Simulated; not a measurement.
# Simulated STM of Cu(111)-(2x2)-Pb, top site, part 3 of 3

Wanted: filled- and empty-state images of Cu(111)-(2x2)-Pb, top site.

Plane-wave DFT, PBE, built-in PAW (the session's first sound run).

So far, work function, upper face (eV): step 2 (relaxation) 3.78; step 3 (band densities for the images) 3.79.

**4. Varying the input**

Level of this step: plane-wave DFT, PBE, built-in PAW; Tersoff-Hamann images.

A run with a changed input: it repeats the earlier run that gave the images with kpoints.mp_grid.grid from [12, 12, 1] to [4, 4, 1]; its output block differs too.

The input, input.yaml:

```yaml
crystal:
  lattice:
    - [5.1053109602, 0.0, 0.0]
    - [2.5526554801, 4.4213289857, 0.0]
    - [0.0, 0.0, 26.0877582649]
  atoms:
    - { symbol: Cu, position: [0.0, 0.0, 0.3258233196] }
    - { symbol: Cu, position: [0.0, 0.5, 0.3258233196] }
    - { symbol: Cu, position: [0.5, 0.0, 0.3258233196] }
    - { symbol: Cu, position: [0.5, 0.5, 0.3258233196] }
    - { symbol: Cu, position: [0.1666666667, 0.1666666667, 0.405716519] }
    - { symbol: Cu, position: [0.1666666667, 0.6666666667, 0.405716519] }
    - { symbol: Cu, position: [0.6666666667, 0.1666666667, 0.405716519] }
    - { symbol: Cu, position: [0.6666666667, 0.6666666667, 0.405716519] }
    - { symbol: Cu, position: [0.3333333333, 0.3333333333, 0.4883548155] }
    - { symbol: Cu, position: [0.3395528729, 0.8302235636, 0.4849014158] }
    - { symbol: Cu, position: [0.8302235636, 0.3395528729, 0.4849014158] }
    - { symbol: Cu, position: [0.8302235636, 0.8302235636, 0.4849014158] }
    - { symbol: Cu, position: [0.0, 0.0, 0.5578309861] }
    - { symbol: Cu, position: [-0.0012146969, 0.5006073484, 0.570992752] }
    - { symbol: Cu, position: [0.5006073484, -0.0012146969, 0.570992752] }
    - { symbol: Cu, position: [0.5006073484, 0.5006073484, 0.570992752] }
    - { symbol: Pb, position: [0.0, 0.0, 0.6542666357] }
kpoints:
  mp_grid: { grid: [4, 4, 1] }
hamiltonian:
  xc: pbe
scf:
  occupations: { method: fermi_dirac, width: 0.05 }
  convergence: { dr2_threshold: 1.0e-09 }
  n_extra_bands: 33
efield:
  axis: 3
  dipole_correction: true
  ramp_position: 0.97
  ramp_width: 0.06
output:
  band_densities: [{ e_range: [-0.4, 0] }, { e_range: [0, 0.4] }]
  write_potential: true
  write_density: true
  volumetric_format: npy
```

Command:

```console
$ dft run input.yaml --threads 4 --pin off --max-ram 12288MiB --backend cpu --events-out ev --progress --plain --runs-dir out
```

Numbers of over 12 decimals in the logs are rounded to 6 here.

What it wrote:

```text
[...]
Crystal: 17 atoms, lattice volume = 588.860 Å³
Basis set: ecut = 420 eV, 11589 PW (Γ)
Bands: 192, of which v1, the nominal top of the filled ones, is band 159 counted from 1 (158 counted from 0)
Symmetry: 6 space group operations
[...]
k-points: 4 of 16 (time reversal used)
[...]
SCF iter   1: F=—  HF=-117905.357815 eV  |F-HF|=—  |Δ(HF+E_count)|=         —  Δρ=3.98e-3  dr2=9.04e-1  ethr=1.77e-3  p=0.120 e·Å  D=3.69e-2 V/Å  ΔV_dip=-0.96 eV  dr2_dipole=3.52e-1  V_vac-E_F(+/−)=3.91/4.87 eV  ⟨swp⟩=6.8  Hψ=3080  notcnv=0  defer=64
[...]
SCF iter  14: F=-117905.353655 eV  HF=-117905.353655 eV  |F-HF|=1.47e-9  |Δ(HF+E_count)|=   3.25e-9  Δρ=3.52e-7  dr2=7.85e-10  ethr=1.00e-12  p=0.124 e·Å  D=3.82e-2 V/Å  ΔV_dip=-1.00 eV  dr2_dipole=4.60e-12  V_vac-E_F(+/−)=3.87/4.87 eV  ⟨swp⟩=12.0  Hψ=3785  notcnv=0
SCF 1 converged in 14 iterations: F = -117905.353655 eV  dr2 = 7.85e-10
[...]
SCF converged after 14 iterations
Free energy (F): -117905.353655 eV
[...]
Internal energy: -117905.274319 eV  (E = F + TS)
E sigma→0 (E₀):  -117905.313987 eV
Entropy (-TS):   -0.079337 eV (-4.667 meV/atom)
Fermi energy:    3.212171 eV
Dipole field:    D = 0.038220 V/Å  (p = 0.124377 e·Å, saw-weighted, corrected)
Work function:   Φ+ = 3.8728 eV   Φ− = 4.8699 eV
[...]
--- Band table (eV) ---
  k-point 0: bands = [... 155 lower, 2.8553, 2.8553, 3.0944, 3.6999, 3.6999, 4.0551, 4.3974, 4.3974, ... 29 higher]
  k-point 1: bands = [... 155 lower, 2.5758, 2.8860, 3.0589, 3.1450, 3.4686, 3.6344, 3.8029, 4.3262, ... 29 higher]
  k-point 2: bands = [... 155 lower, 2.0946, 3.1108, 3.1231, 3.1725, 3.4655, 3.5572, 3.7129, 4.4184, ... 29 higher]
  k-point 3: bands = [... 155 lower, 1.8918, 1.9793, 2.6309, 2.7486, 3.1672, 4.1134, 4.1770, 4.8919, ... 29 higher]
--- Band densities, each state counted as filled ---
  window                                       electrons  max residual (eV)  cut levels
  e_range: [-0.4, 0]                            4.625000             1.4e-6           0
  e_range: [0, 0.4]                             1.500000             5.4e-6           0
```

Elapsed: 13 s, on 4 threads of Intel Xeon 6975P-C (Granite Rapids), shared host; peak memory 2 GiB.

| quantity | this run | earlier run | difference |
| --- | --- | --- | --- |
| work function, upper face (eV) | 3.873 | 3.791 | 0.082 |
| work function, lower face (eV) | 4.870 | 4.835 | 0.035 |
| dipole along the normal (e·Å) | 0.1244 | 0.1302 | -0.0058 |
| decay constant at -0.4 V (Å⁻¹) | 1.081 | 1.079 | 0.0020 |
| corrugation at -0.4 V, setpoint from 3 Å (Å) | 0.6296 | 0.6696 | -0.040 |
| decay constant at +0.4 V (Å⁻¹) | 1.142 | 0.9983 | 0.14 |

What moves beyond 0.01 in its unit (for the dipole 0.5 % and 5e-5 e·Å, for corrugations under 0.1 Å a tenth of their size): decay constant at +0.4 V (+0.144 Å⁻¹), dipole along the normal (-0.00585 e·Å), work function, upper face (+0.082 eV), corrugation at -0.4 V, setpoint from 3 Å (-0.04 Å) and work function, lower face (+0.0351 eV).

The change shows in the results, which are not taken further.

**5. The same run with other settings**

Another changed input: it repeats the earlier run that gave the images with basis.ecutwfc to 250 eV; its output block differs too.

input.yaml: that of step 4 with these lines changed.

```diff
@@ -24,3 +24,3 @@
 kpoints:
-  mp_grid: { grid: [4, 4, 1] }
+  mp_grid: { grid: [12, 12, 1] }
 hamiltonian:
@@ -41 +41,3 @@
   volumetric_format: npy
+basis:
+  ecutwfc: "250 eV"
```

What it wrote:

```text
Warning: basis.ecutwfc = 250 eV is below the records' recommended 420 eV, and the density's cutoff is lower with it unless basis.ecutrho_ratio is high enough to keep the records' density cutoff: compare with a run at a higher cutoff
[...]
Crystal: 17 atoms, lattice volume = 588.860 Å³
Basis set: ecut = 250 eV, 5371 PW (Γ)
Bands: 192, of which v1, the nominal top of the filled ones, is band 159 counted from 1 (158 counted from 0)
Symmetry: 6 space group operations
[...]
k-points: 19 of 144 (time reversal used)
[...]
SCF iter   1: F=—  HF=-117868.576185 eV  |F-HF|=—  |Δ(HF+E_count)|=         —  Δρ=2.79e-2  dr2=2.33e0  ethr=1.77e-3  p=0.120 e·Å  D=3.69e-2 V/Å  ΔV_dip=-0.96 eV  dr2_dipole=1.81e-1  V_vac-E_F(+/−)=3.75/4.71 eV  ⟨swp⟩=6.7  Hψ=14547  notcnv=0  defer=289
[...]
SCF iter  15: F=-117864.357585 eV  HF=-117864.357585 eV  |F-HF|=1.41e-9  |Δ(HF+E_count)|=   1.41e-9  Δρ=3.97e-7  dr2=7.16e-10  ethr=1.00e-12  p=0.116 e·Å  D=3.58e-2 V/Å  ΔV_dip=-0.93 eV  dr2_dipole=4.13e-13  V_vac-E_F(+/−)=3.91/4.84 eV  ⟨swp⟩=12.6  Hψ=16467  notcnv=0
WARN: efield: at this solve's end the planar-averaged density reaches 1.41e-4 e/Å³ inside the ramp window [0.9317, 0.0683] (bound 1e-5 e/Å³), and -9.97e-5 e/Å³ on another of its planes; by the running means of the window's planes the mean density over a ramp is at most 4.15e-5 e/Å³, which is held to the bound (the quickstart, § The vacuum guard, A window that rings); the window's nearer edge stands 6.72 Å from this s [...]
SCF 1 converged in 15 iterations: F = -117864.357585 eV  dr2 = 7.16e-10
[...]
SCF converged after 15 iterations
Free energy (F): -117864.357585 eV
[...]
Internal energy: -117864.316488 eV  (E = F + TS)
E sigma→0 (E₀):  -117864.337036 eV
Entropy (-TS):   -0.041097 eV (-2.417 meV/atom)
Fermi energy:    3.154545 eV
Dipole field:    D = 0.035765 V/Å  (p = 0.116388 e·Å, saw-weighted, corrected)
Work function:   Φ+ = 3.9067 eV   Φ− = 4.8406 eV
[...]
Vacuum region:   at the solve's end the planar-averaged density reaches 1.41e-4 e/Å³ inside the ramp window [0.9317, 0.0683] (bound 1e-5 e/Å³), and -9.97e-5 e/Å³ on another of its planes; by the running means of the window's planes the mean density over a ramp is at most 4.15e-5 e/Å³, which is held to the bound (the quickstart, § The vacuum guard, A window that rings)
[...]
--- Band table (eV; the first three rows and the last of 19) ---
  k-point 0: bands = [... 155 lower, 2.8778, 2.8778, 3.1113, 3.6421, 3.6421, 4.0271, 4.3598, 4.3598, ... 29 higher]
  k-point 1: bands = [... 155 lower, 2.8871, 2.9251, 3.0767, 3.2532, 3.5749, 3.7972, 4.1061, 4.3557, ... 29 higher]
  k-point 2: bands = [... 155 lower, 2.4289, 2.9000, 2.9926, 3.3444, 3.3878, 3.4602, 3.7832, 4.3799, ... 29 higher]
  k-point 18: bands = [... 155 lower, 1.4059, 2.0974, 2.1320, 2.2149, 3.4966, 3.5260, 3.9331, 5.2876, ... 29 higher]
--- Band densities, each state counted as filled ---
  window                                       electrons  max residual (eV)  cut levels
  e_range: [-0.4, 0]                            2.930556             1.7e-6           0
  e_range: [0, 0.4]                             1.638889             5.5e-6           0
```

Wall time 28 s (4 threads); peak memory 2 GiB.

| quantity | this run | earlier run | difference |
| --- | --- | --- | --- |
| work function, upper face (eV) | 3.907 | 3.791 | 0.12 |
| work function, lower face (eV) | 4.841 | 4.835 | 0.0059 |
| dipole along the normal (e·Å) | 0.1164 | 0.1302 | -0.014 |
| decay constant at -0.4 V (Å⁻¹) | 1.083 | 1.079 | 0.0038 |
| corrugation at -0.4 V, setpoint from 3 Å (Å) | 0.7419 | 0.6696 | 0.072 |
| decay constant at +0.4 V (Å⁻¹) | 0.9983 | 0.9983 | 8.2e-5 |
| corrugation at +0.4 V, setpoint from 3 Å (Å) | 0.7617 | 0.7591 | 0.0026 |

What moves beyond 0.01 in its unit (for the dipole 0.5 % and 5e-5 e·Å, for corrugations under 0.1 Å a tenth of their size): dipole along the normal (-0.0138 e·Å), work function, upper face (+0.116 eV) and corrugation at -0.4 V, setpoint from 3 Å (+0.0722 Å).

With this change the program also warns of density in the ramp of the sawtooth; these numbers are not the system's.

**6. Outcome**

```yaml
work_function: 3.79 eV
filled_states_sample_bias_minus_0p05_v_setpoint_the_mean_density_at_3_a: corrugation 0.56 Å, highest over Pb
filled_states_sample_bias_minus_0p05_v_setpoint_the_mean_density_at_4p5_a: corrugation 0.25 Å, highest over Pb
filled_states_sample_bias_minus_0p4_v_setpoint_the_mean_density_at_3_a: corrugation 0.67 Å, highest over Pb
filled_states_sample_bias_minus_0p4_v_setpoint_the_mean_density_at_4p5_a: corrugation 0.31 Å, highest over Pb
filled_states_sample_bias_minus_1p2_v_setpoint_the_mean_density_at_3_a: corrugation 0.80 Å, highest over Pb
filled_states_sample_bias_minus_1p2_v_setpoint_the_mean_density_at_4p5_a: corrugation 0.37 Å, highest over Pb
empty_states_sample_bias_plus_0p05_v_setpoint_the_mean_density_at_3_a: corrugation 1.1 Å, highest over Pb
empty_states_sample_bias_plus_0p05_v_setpoint_the_mean_density_at_4p5_a: corrugation 0.32 Å, highest over Pb
empty_states_sample_bias_plus_0p4_v_setpoint_the_mean_density_at_3_a: corrugation 0.76 Å, highest over Pb
empty_states_sample_bias_plus_0p4_v_setpoint_the_mean_density_at_4p5_a: corrugation 0.32 Å, highest over Pb
empty_states_sample_bias_plus_1p2_v_setpoint_the_mean_density_at_3_a: corrugation 0.69 Å, highest over Pb
empty_states_sample_bias_plus_1p2_v_setpoint_the_mean_density_at_4p5_a: corrugation 0.31 Å, highest over Pb
```

In words: The bright spots lie over Pb in the filled states and over Pb in the empty states, with corrugations from 0.25 to 1.1 Å. Between 3 and 5 Å the density falls as exp(−2κz) with κ from 0.94 to 1.10 Å⁻¹, so the current drops by a factor of 6.6 to 9.1 per ångström. Windows of 0.1 eV or less hold few states of the mesh, so their images are sensitive to sampling. The Tersoff-Hamann model takes an s-wave tip and leaves out forces between tip and sample. The in-plane cell was held at the value typed in, not relaxed. Spin-orbit coupling is left out, which matters for the bands of elements this heavy.

[Logs are printed without paths, hosts, clocks, repeated set-up lines and the standing remarks that a program may print on its own settings, such as how far it seeks lower states.]

[Hosts, paths, dates, database ids (printed as entryN), source tags and the programs' standing remarks are cut or masked in the printed files.]
